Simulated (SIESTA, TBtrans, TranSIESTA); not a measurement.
# Green-function transport: 5 atomic layers of GaP(001), P-terminated, between Fe(100) leads, part 2 of 3

Aim: the magnetoresistance of 5 atomic layers of GaP(001), P-terminated, between Fe(100) leads. The current runs along the third cell vector; the first and last atoms are layers of the leads.

SIESTA 5.4.2, TranSIESTA 5.4.2 and TBtrans 5.4.2; LDA, numerical atomic orbitals (SZP), PseudoDojo norm-conserving files converted to PSML; Green functions with half-infinite leads (the session's first sound run).

So far. Step 2 (One principal layer of the lead): SIESTA lists orbital radii in bohr. The longest on the lead's atoms, 6.52 bohr, is 3.45 Å, so two such orbitals overlap up to 6.90 Å; the nearest atoms of layers two apart are 10.11 Å apart. The projectors of the pseudopotentials let the Hamiltonian reach a little farther than the overlap.

## Step 3: The junction at zero bias, case parallel

This step: LDA, numerical atomic orbitals (SZP), PseudoDojo norm-conserving files converted to PSML; open system by non-equilibrium Green functions (TranSIESTA 5.4.2).

Now the junction itself. A periodic cycle gives a start, then the density is found from Green functions with open boundaries, summed on a complex contour that starts below the deepest valence shell.

Contents of DEV.fdf:

```
SystemLabel DEV
NumberOfAtoms 39
NumberOfSpecies 3
%block ChemicalSpeciesLabel
  1 26 Fe
  2 15 P
  3 31 Ga
%endblock ChemicalSpeciesLabel
LatticeConstant 1.0 Ang
%block LatticeVectors
  4.002224 0.000000 0.000000
  0.000000 4.002224 0.000000
  0.000000 0.000000 30.910825
%endblock LatticeVectors
AtomicCoordinatesFormat Ang
%block AtomicCoordinatesAndAtomicSpecies
  0.000000 0.000000 0.707500 1
  2.001112 2.001112 0.707500 1
  2.001112 0.000000 2.122500 1
  0.000000 2.001112 2.122500 1
  0.000000 0.000000 3.537500 1
  2.001112 2.001112 3.537500 1
  2.001112 0.000000 4.952500 1
  0.000000 2.001112 4.952500 1
  0.000000 0.000000 6.367500 1
  2.001112 2.001112 6.367500 1
  2.001112 0.000000 7.782500 1
  0.000000 2.001112 7.782500 1
  0.000000 0.000000 9.197500 1
  2.001112 2.001112 9.197500 1
  2.001112 0.000000 10.612500 1
  0.000000 2.001112 10.612500 1
  0.000000 0.000000 12.060412 2
  2.001112 0.000000 13.404162 3
  2.001112 2.001112 14.747912 2
  0.000000 2.001112 16.091662 3
  0.000000 0.000000 17.435412 2
  2.001112 0.000000 18.883325 1
  0.000000 2.001112 18.883325 1
  0.000000 0.000000 20.298325 1
  2.001112 2.001112 20.298325 1
  2.001112 0.000000 21.713325 1
  0.000000 2.001112 21.713325 1
  0.000000 0.000000 23.128325 1
  2.001112 2.001112 23.128325 1
  2.001112 0.000000 24.543325 1
  0.000000 2.001112 24.543325 1
  0.000000 0.000000 25.958325 1
  2.001112 2.001112 25.958325 1
  2.001112 0.000000 27.373325 1
  0.000000 2.001112 27.373325 1
  0.000000 0.000000 28.788325 1
  2.001112 2.001112 28.788325 1
  2.001112 0.000000 30.203325 1
  0.000000 2.001112 30.203325 1
%endblock AtomicCoordinatesAndAtomicSpecies
%block DM.InitSpin
  1 2.50
  2 2.50
  3 2.50
  4 2.50
  5 2.50
  6 2.50
  7 2.50
  8 2.50
  9 2.50
  10 2.50
  11 2.50
  12 2.50
  13 2.50
  14 2.50
  15 2.50
  16 2.50
  22 2.50
  23 2.50
  24 2.50
  25 2.50
  26 2.50
  27 2.50
  28 2.50
  29 2.50
  30 2.50
  31 2.50
  32 2.50
  33 2.50
  34 2.50
  35 2.50
  36 2.50
  37 2.50
  38 2.50
  39 2.50
%endblock DM.InitSpin
XC.Functional LDA
XC.Authors PW92
PAO.BasisSize SZP
PAO.EnergyShift 0.01 Ry
PAO.SplitNorm 0.15
Mesh.Cutoff 300 Ry
ElectronicTemperature 300 K
Spin polarized
MaxSCFIterations 200
SCF.MustConverge true
SCF.DM.Tolerance 0.002
SCF.H.Tolerance 0.03 eV
TS.SCF.DM.Tolerance 0.0001
TS.SCF.H.Tolerance 2.205e-04 Ry
SCF.Mixer.Method Pulay
SCF.Mixer.Weight 0.05
SCF.Mixer.History 10
WriteMullikenPop 1
%block kgrid.MonkhorstPack
  6 0 0 0.0
  0 6 0 0.0
  0 0 2 0.0
%endblock kgrid.MonkhorstPack
%block TS.Elecs
  Left
  Right
%endblock TS.Elecs
%block TS.Elec.Left
  HS ELEC.TSHS
  DM-init bulk
  chemical-potential Left
  semi-inf-direction -A3
  electrode-position 1
  bulk true
  Eta 0.0001 eV
  Out-of-core true
  tbt.Out-of-core false
%endblock TS.Elec.Left
%block TS.Elec.Right
  HS ELEC.TSHS
  DM-init bulk
  chemical-potential Right
  semi-inf-direction +A3
  electrode-position end -1
  bulk true
  Eta 0.0001 eV
  Out-of-core true
  tbt.Out-of-core false
%endblock TS.Elec.Right
%block TS.ChemPots
  Left
  Right
%endblock TS.ChemPots
%block TS.ChemPot.Left
  mu V/2
  contour.eq
    begin
      C-Left
      T-Left
    end
%endblock TS.ChemPot.Left
%block TS.Contour.C-Left
  part circle
  from -110.0 eV + V/2 to -10 kT + V/2
  points 40
  method g-legendre
%endblock TS.Contour.C-Left
%block TS.Contour.T-Left
  part tail
  from prev to inf
  points 10
  method g-fermi
%endblock TS.Contour.T-Left
%block TS.ChemPot.Right
  mu -V/2
  contour.eq
    begin
      C-Right
      T-Right
    end
%endblock TS.ChemPot.Right
%block TS.Contour.C-Right
  part circle
  from -110.0 eV - V/2 to -10 kT - V/2
  points 40
  method g-legendre
%endblock TS.Contour.C-Right
%block TS.Contour.T-Right
  part tail
  from prev to inf
  points 10
  method g-fermi
%endblock TS.Contour.T-Right
TS.Elecs.Neglect.Principal true
TS.Contours.Eq.Pole 2.5 eV
%block TS.Contours.nEq
  neq
%endblock TS.Contours.nEq
%block TS.Contour.nEq.neq
  part line
  from -|V|/2 - 5 kT to |V|/2 + 5 kT
  delta 0.02 eV
  method mid-rule
%endblock TS.Contour.nEq.neq
Diag.ParallelOverK true
SaveElectrostaticPotential true
DM.UseSaveDM true
SolutionMethod transiesta
TS.Voltage 0 eV
TS.SCF.dQ.Converge false
TS.Contours.nEq.Eta 0.005 eV
```

Started as:

```bash
> OMP_NUM_THREADS=1 mpirun -n 4 siesta DEV.fdf > parallel.scf0.out
```

The program printed:

```text
[the stored log is cut in its middle, and the cycles with open boundaries fall in the cut; a charge line ahead of the cut is that of the start]
[set-up: chosen lines alone; mixer, timer, moment and ruler lines and repeats of a warning are left out throughout]
                           *  WELCOME TO SIESTA  *
reinit: Reading from file DEV.fdf
reinit: System Label: DEV
Semicore shell(s) with  8 electrons included in the valence for Fe
Semicore shell(s) with 10 electrons included in the valence for Ga
# WARNING: This information might be incomplete!
siesta: System type = bulk
initatomlists: Number of atoms, orbitals, and projectors:     39   497   702
redata: Spin configuration                          = collinear
redata: Mesh Cutoff                                 =   300.0000 Ry
redata: Max. number of SCF Iter                     =      200
Total number of electrons:   585.000000
siesta: k-grid: Number of k-points = 46
Electrode: Left has very few k-points in the semi-infinite direction, at least 20 is recommended.
ts: Voltage                                         =    0.0000 Volts
ts: Electronic temperature                          =  300.000000 K
ts: Solution method                                 =    BTD
ts:           >> Electrodes <<
ts: >> Left
ts:   Semi-infinite direction for electrode         = negative wrt. E3
ts:   Chemical shift                                =    0.000000 eV
ts:   Electronic temperature                        =  300.000000 K
ts:   Bulk H, S in electrode region                 =    T
ts: >> Right
ts:   Semi-infinite direction for electrode         = positive wrt. E3
ts:   Chemical shift                                =    0.000000 eV
ts:   Electronic temperature                        =  300.000000 K
ts:   Bulk H, S in electrode region                 =    T
ts:            >> Residual contour <<
ts:    Number of poles                              =   16
ts:          >> Equilibrium contour <<
 Left principal cell is perfect!
 Right principal cell is perfect!
Attempting to read DM, EDM from TSDE file... Failed...
Attempting to read DM from file... Failed...
transiesta: Initialization run using siesta
InitMesh: MESH = 48 x 48 x 324 = 746496
InitMesh: Mesh cutoff (required, used) =   300.000   303.648 Ry
[...]
iscf     Eharris(eV)        E_KS(eV)     FreeEng(eV)     dDmax    Ef(eV) dHmax(eV)
   scf:    1  -120158.594577  -120447.987326  -120448.067022  0.913110 -2.480837 73.311162
   scf:    2  -111065.758183  -117512.892799  -117512.977408  0.333132 -1.613584584.190286
   scf:    3  -120708.880060  -120490.802148  -120490.889337  0.337169 -2.752778 26.548292
   scf:    4  -120303.810784  -120464.220878  -120464.289890  0.171774 -2.771118 60.421208
   scf:    5  -120482.741254  -120512.901521  -120512.986065  0.061662 -2.854184 33.953125
   scf:    6  -120471.936844  -120501.707261  -120501.793165  0.042490 -2.967251 49.948350
   scf:    7  -120521.450588  -120521.440246  -120521.527849  0.034436 -3.086168 29.652434
   scf:    8  -120537.307602  -120531.087089  -120531.175934  0.045064 -3.900089 28.762779
   scf:    9  -120528.550423  -120532.870173  -120532.957104  0.052045 -4.218240 27.187707
   scf:   10  -120538.243718  -120539.263730  -120539.349445  0.051768 -4.572701  4.966275
   scf:   11  -120537.949756  -120539.232100  -120539.318962  0.018093 -4.598391  7.298376
   scf:   12  -120539.644809  -120539.622141  -120539.708528  0.011491 -4.609738  1.270236
   scf:   13  -120539.640534  -120539.650464  -120539.736784  0.004487 -4.625982  1.416544
   scf:   14  -120539.741498  -120539.715822  -120539.802508  0.013243 -4.628914  1.852715
   scf:   15  -120539.750355  -120539.734440  -120539.821205  0.001240 -4.628033  1.274178
   scf:   16  -120539.759822  -120539.748805  -120539.835719  0.001139 -4.629159  0.679864
   scf:   17  -120539.792472  -120539.771778  -120539.858808  0.004108 -4.610131  0.504865
   scf:   18  -120539.765878  -120539.770621  -120539.857674  0.001084 -4.620838  0.553786
   scf:   19  -120539.817182  -120539.795386  -120539.881918  0.006733 -4.602437  0.213456
   scf:   20  -120539.797145  -120539.796352  -120539.882772  0.000325 -4.601837  0.091549
   scf:   21  -120539.797459  -120539.796954  -120539.883286  0.000354 -4.602436  0.103192
   scf:   22  -120539.799005  -120539.797986  -120539.884186  0.000541 -4.602531  0.116841
   scf:   23  -120539.801371  -120539.799706  -120539.885604  0.001126 -4.604051  0.222684
   scf:   24  -120539.800623  -120539.800195  -120539.886044  0.000285 -4.604054  0.185864
   scf:   25  -120539.803744  -120539.801969  -120539.887544  0.001054 -4.604749  0.112529
   scf:   26  -120539.806945  -120539.804461  -120539.889451  0.001732 -4.600412  0.094320
   scf:   27  -120539.807244  -120539.805861  -120539.890360  0.001384 -4.599956  0.057433
   scf:   28  -120539.806565  -120539.806210  -120539.890553  0.000454 -4.599868  0.083432
   scf:   29  -120539.806680  -120539.806445  -120539.890708  0.000300 -4.599880  0.066144
   scf:   30  -120539.806874  -120539.806661  -120539.890855  0.000353 -4.599021  0.054521
   scf:   31  -120539.806949  -120539.806807  -120539.890960  0.000260 -4.599317  0.032897
   scf:   32  -120539.807225  -120539.807014  -120539.891078  0.000342 -4.599059  0.014143
SCF Convergence by DM+H criterion
max |DM_out - DM_in|         :  
[... cut ...]
[...]
transiesta: Charge distribution, target =    585.00000
Total charge                  [Q]  :    328.50852    256.49259    585.00111
Device                        [D]  :    110.73531     89.28103
Left                          [E1] :   108.18045     82.88614
Left                 / device [C1] :     0.49481      0.48060
Right                         [E2] :   108.18045     82.88614
Right                / device [C2] :     0.45835      0.48442
Other                         [O]  :      0.45914      0.47427
Excess charge                [dQ]  :  1.11152E-03
[...]
siesta: Final energy (eV):
siesta:  Band Struct. =  -20265.779174
siesta:       Kinetic =   57198.180362
siesta:       Hartree =  142605.096100
siesta:         Edftu =       0.000000
siesta:       Eso     =       0.000000
siesta:    Ext. field =       0.000000
siesta:         Exch. =  -16219.784485
siesta:         Corr. =   -1363.201454
siesta:     Bulk bias =       0.000000
siesta:   Exch.-corr. =  -17582.985939
siesta:  Ion-electron = -345301.303201
siesta:       Ion-ion =   42540.129186
siesta:       Ekinion =       0.000000
siesta: D3 dispersion =       0.000000
siesta:         Total = -120540.883492
ts:         E-dN  =       0.000000
ts:     Band Stru =   -6358.574592
ts:       Kinetic =   19399.712249
ts:      Ion-elec = -340422.071305
ts:         Total = -153460.119710
siesta:         Fermi =      -4.599059
[...]
WARNING: BASIS_ENTHALPY and BASIS_HARRIS_ENTHALPY files are deprecated. They will be removed in future releases.
[...]
Job completed
Job completed
```

Elapsed: 19 min, on 4 MPI ranks of Intel Xeon Platinum 8259CL at 2.50GHz (Skylake/Cascade Lake), shared host; peak memory 1.5 GiB.

Numbers from this step:

```
orbitals                         : 497
excess charge of the open region : 0.00111 e
```

Mulliken moment by element, in μB:

```csv
element,atoms,mean,spread (r.m.s.),least,largest
Fe,34,2.12,0.05,2.05,2.26
P,3,-0.05,0.04,-0.08,0.01
Ga,2,-0.02,0.00,-0.02,-0.02
```

The atoms farthest from the mean of their element:

```csv
atom,"x, y, z (Å)",Mulliken moment (μB)
Fe22,"2.00, 0.00, 18.88",2.26
Fe16,"0.00, 2.00, 10.61",2.26
Fe23,"0.00, 2.00, 18.88",2.23
Fe15,"2.00, 0.00, 10.61",2.23
Fe25,"2.00, 2.00, 20.30",2.05
Fe14,"2.00, 2.00, 9.20",2.05
Fe13,"0.00, 0.00, 9.20",2.19
P19,"2.00, 2.00, 14.75",0.01
```

The open region is not held to a fixed charge; it ends 0.0011 electron over neutrality, which is small. The largest force on an atom between the electrode layers and over 3 Å from them is 2.8 eV/Å, so this geometry lies well off its minimum at this level.

## Step 4: T(E) at 0 V, case parallel

This step: LDA, numerical atomic orbitals (SZP), PseudoDojo norm-conserving files converted to PSML; open system by non-equilibrium Green functions (TBtrans 5.4.2).

With the Hamiltonian fixed, the transmission follows on an energy grid along the real axis; no further self-consistency is needed.

Contents of TBT.fdf:

```
TS.Voltage 0 eV
%block TBT.k
  12 0 0 0.0
  0 12 0 0.0
  0 0 1 0.0
%endblock TBT.k
%block TBT.Contour.line
  from -1.02 eV to 1.02 eV
  delta 0.04 eV
  method mid-rule
%endblock TBT.Contour.line
TBT.T.Bulk true
TBT.DOS.Gf true
TBT.T.Eig 0
TBT.Elecs.Eta 0.0001 eV
%include DEV.fdf
```

Started as:

```bash
> OMP_NUM_THREADS=1 mpirun -n 4 tbtrans TBT.fdf > parallel.tbt0.out
```

The program printed:

```text
[set-up: chosen lines alone; mixer, timer, moment and ruler lines and repeats of a warning are left out throughout]
                           *  WELCOME TO TBtrans  *
reinit: Reading from file TBT.fdf
reinit: System Label: DEV
tbt: Number of transport k-points = 74
tbt: Electronic temperature (reference)             =  300.0000 K
tbt: No applied bias
tbt:           >> Electrodes <<
tbt: >> Left
tbt:   Chemical shift                               =    0.000000 eV
tbt:   Electronic temperature                       =  300.000000 K
tbt:   Electrode self-energy imaginary Eta          =  0.1000E-03 eV
tbt: >> Right
tbt:   Chemical shift                               =    0.000000 eV
tbt:   Electronic temperature                       =  300.000000 K
tbt:   Electrode self-energy imaginary Eta          =  0.1000E-03 eV
ts:              >> TBtrans contour <<
 Left principal cell is perfect!
 Right principal cell is perfect!
Region (15): [A]-device
  [ 13 -- 27 ]
  [ 1 -- 12 ]
  [ 13 -- 18 ]
  [ 28 -- 39 ]
  [ 20 -- 27 ]
Region (3): [TRI] device region
tbt: [memory] sum of electrode and sparse: 13.066 MB
tbt: Estimated file size of DEV.TBT_UP.nc: 7.207 MB
[...]
Currents (ensure entire Fermi function window):
Left -> Right, V [V] / I [A]:  0.00000     V /  0.00000     A
Left -> Right, V [V] / P [W]:  0.00000     V /  0.00000     W
[...]
tbt: Estimated file size of DEV.TBT_DN.nc: 7.207 MB
[...]
Currents (ensure entire Fermi function window):
Left -> Right, V [V] / I [A]:  0.00000     V /  0.00000     A
Left -> Right, V [V] / P [W]:  0.00000     V /  0.00000     W
```

Wall time 11 min (4 MPI ranks); peak memory 0.3 GiB.

This step gave:

- transmission of spin up: 0.4170
- transmission of spin down: 0.2959
- open channels, spin up: 4.273
- open channels, spin down: 1.346
- conductance: 0.3382 G₀
- conductance per area: 1.64e14 S/m²

Each spin. Transmission against energy, zero at the Fermi level:

```csv
energy (eV),up,down
-1.000,0.188,0.143
-0.920,0.165,0.142
-0.800,0.205,0.171
-0.720,0.449,0.197
-0.600,0.583,0.186
-0.560,0.592,0.207
-0.520,0.574,0.237
-0.440,0.525,0.214
-0.320,0.489,0.166
-0.240,0.467,0.0866
-0.160,0.392,0.130
-0.040,0.404,0.273
0.000,0.417,0.296
0.040,0.414,0.268
0.160,0.359,0.196
0.240,0.290,0.191
0.320,0.301,0.0963
0.440,0.409,0.0659
0.520,0.360,0.0431
0.600,0.376,0.0296
0.720,0.381,0.0297
0.800,0.477,0.0511
0.920,0.436,0.111
1.000,0.453,0.184
```

At the mean Fermi level; k in fractions of b1, b2. Transmission by k, spin up, the first 40 of 74 rows:

```csv
k1,k2,weight,t
-0.4167,0,0.01389,0.3425
-0.3333,0,0.01389,0.5133
-0.25,0,0.01389,0.3915
-0.1667,0,0.01389,0.6571
-0.08333,0,0.01389,0.8506
0,0,0.006944,0.9162
0.5,0,0.006944,0.2939
-0.4167,0.08333,0.01389,0.267
-0.3333,0.08333,0.01389,0.4681
-0.25,0.08333,0.01389,0.927
-0.1667,0.08333,0.01389,0.3957
-0.08333,0.08333,0.01389,1.08
0,0.08333,0.01389,0.8476
0.08333,0.08333,0.01389,1.08
0.1667,0.08333,0.01389,0.3957
0.25,0.08333,0.01389,0.927
0.3333,0.08333,0.01389,0.4681
0.4167,0.08333,0.01389,0.267
0.5,0.08333,0.01389,0.2315
-0.4167,0.1667,0.01389,0.1491
-0.3333,0.1667,0.01389,0.2913
-0.25,0.1667,0.01389,0.6323
-0.1667,0.1667,0.01389,0.9062
-0.08333,0.1667,0.01389,0.394
0,0.1667,0.01389,0.6547
0.08333,0.1667,0.01389,0.394
0.1667,0.1667,0.01389,0.9062
0.25,0.1667,0.01389,0.6323
0.3333,0.1667,0.01389,0.2913
0.4167,0.1667,0.01389,0.1491
0.5,0.1667,0.01389,0.07109
-0.4167,0.25,0.01389,0.4395
-0.3333,0.25,0.01389,0.3785
-0.25,0.25,0.01389,0.3157
-0.1667,0.25,0.01389,0.6302
-0.08333,0.25,0.01389,0.9253
0,0.25,0.01389,0.3873
0.08333,0.25,0.01389,0.9253
0.1667,0.25,0.01389,0.6302
0.25,0.25,0.01389,0.3157
```

Mulliken DOS an atom, spin up over height of the atomic layer and energy from the Fermi level.

Ten even steps from '0' (0.05 states/eV) to '9' (2.68 states/eV), each cell a mean:
```
0000000000
0000000000
0010001000
0000000000
0000000000
0000000000
0000000000
1000000011
1100000111
2100000122
2100000122
3200000222
3200000232
3200000232
3200000232
3300000332
4300000342
5400000453
7500000576
8500000589
6300000368
6300000368
```
Columns: height of the atomic layer (Å) from 9.20 to 21.7; rows upwards: energy from the Fermi level (eV) from -1 to 1.

At the mean Fermi level; k in fractions of b1, b2. Transmission by k, spin down, the first 40 of 74 rows:

```csv
k1,k2,weight,t
-0.4167,0,0.01389,0.08286
-0.3333,0,0.01389,0.1779
-0.25,0,0.01389,0.909
-0.1667,0,0.01389,0.06125
-0.08333,0,0.01389,0.2807
0,0,0.006944,0.08032
0.5,0,0.006944,1.04e-7
-0.4167,0.08333,0.01389,0.002215
-0.3333,0.08333,0.01389,0.6987
-0.25,0.08333,0.01389,0.916
-0.1667,0.08333,0.01389,0.4733
-0.08333,0.08333,0.01389,0.1315
0,0.08333,0.01389,0.2814
0.08333,0.08333,0.01389,0.1315
0.1667,0.08333,0.01389,0.4733
0.25,0.08333,0.01389,0.916
0.3333,0.08333,0.01389,0.6987
0.4167,0.08333,0.01389,0.002215
0.5,0.08333,0.01389,9.37e-8
-0.4167,0.1667,0.01389,0.1157
-0.3333,0.1667,0.01389,0.6156
-0.25,0.1667,0.01389,0.387
-0.1667,0.1667,0.01389,0.9913
-0.08333,0.1667,0.01389,0.484
0,0.1667,0.01389,0.06067
0.08333,0.1667,0.01389,0.484
0.1667,0.1667,0.01389,0.9913
0.25,0.1667,0.01389,0.387
0.3333,0.1667,0.01389,0.6156
0.4167,0.1667,0.01389,0.1157
0.5,0.1667,0.01389,9.55e-8
-0.4167,0.25,0.01389,0.1224
-0.3333,0.25,0.01389,0.004056
-0.25,0.25,0.01389,0.9989
-0.1667,0.25,0.01389,0.3881
-0.08333,0.25,0.01389,0.9174
0,0.25,0.01389,0.9087
0.08333,0.25,0.01389,0.9174
0.1667,0.25,0.01389,0.3881
0.25,0.25,0.01389,0.9989
```

Mulliken DOS an atom, spin down over height of the atomic layer and energy from the Fermi level.

Ten even steps from '0' (0.03 states/eV) to '9' (3.90 states/eV), each cell a mean:
```
2200000223
2100000122
1100000112
0100000101
0100000101
0100000100
0300000100
1700000201
0200000200
0200000200
0200000200
0200000200
1911011910
1200000210
1100000110
1100000110
1100000111
1100000111
1100000111
2100000122
2200000122
2200000222
```
Columns: height of the atomic layer (Å) from 9.20 to 21.7; rows upwards: energy from the Fermi level (eV) from -1 to 1.

Each spin. The open channels of the lead by energy, zero at the Fermi level:

```csv
energy (eV),up,down
-1.000,5.23,5.23
-0.920,4.82,5.07
-0.800,5.23,4.32
-0.720,5.17,4.24
-0.600,4.87,3.34
-0.520,4.84,2.54
-0.440,4.56,1.98
-0.320,4.70,1.85
-0.240,4.22,1.73
-0.160,4.19,1.65
-0.040,4.08,1.48
0.000,4.27,1.35
0.040,4.35,1.46
0.160,3.75,1.68
0.240,3.00,1.86
0.320,2.75,1.78
0.440,2.26,2.22
0.520,2.16,2.41
0.600,2.21,2.86
0.720,2.27,3.58
0.800,2.27,4.33
0.920,2.38,4.69
1.000,2.44,5.21
```

Each spin; device region. The density of states by energy, zero at the Fermi level; read off at these points; values in states/eV:

```csv
energy (eV),up,down
-1.000,16.2,10.1
-0.920,15.4,9.62
-0.880,16.0,9.16
-0.800,19.7,8.35
-0.760,23.6,8.94
-0.720,20.6,8.08
-0.640,15.6,6.60
-0.600,13.1,6.17
-0.520,12.0,6.15
-0.440,9.66,5.66
-0.360,9.71,5.42
-0.320,9.36,5.41
-0.240,8.78,8.06
-0.160,8.51,28.8
-0.120,8.35,17.8
-0.040,7.88,7.65
0.000,8.16,6.15
0.040,7.52,7.88
0.120,6.64,7.64
0.160,6.22,6.35
0.240,4.82,8.36
0.320,4.10,4.33
0.360,3.68,24.6
0.440,3.07,3.72
0.520,3.54,4.34
0.600,2.52,4.17
0.640,2.73,4.48
0.720,2.67,5.61
0.800,3.54,7.34
0.880,2.41,9.11
0.920,2.65,9.75
1.000,2.37,12.5
```

The conductance is 0.338 G0. By hand: With G0 = 2e²/h = 77.48 µS, G = 0.338 × 77.48 µS = 26.2 µS, a resistance of 38.2 kΩ a cell. Per area that is a resistance of 0.00611 Ω µm².

[end of part 2 of 3]

[Logs are printed without paths, hosts, clocks, repeated set-up lines and the standing remarks that a program may print on its own settings, such as how far it seeks lower states.]

[Hosts, paths, dates, database ids (printed as entryN), source tags and the programs' standing remarks are cut or masked in the printed files.]

[The hand estimate by Mott's formula is printed only where it lies within 25 % of the full integral.]
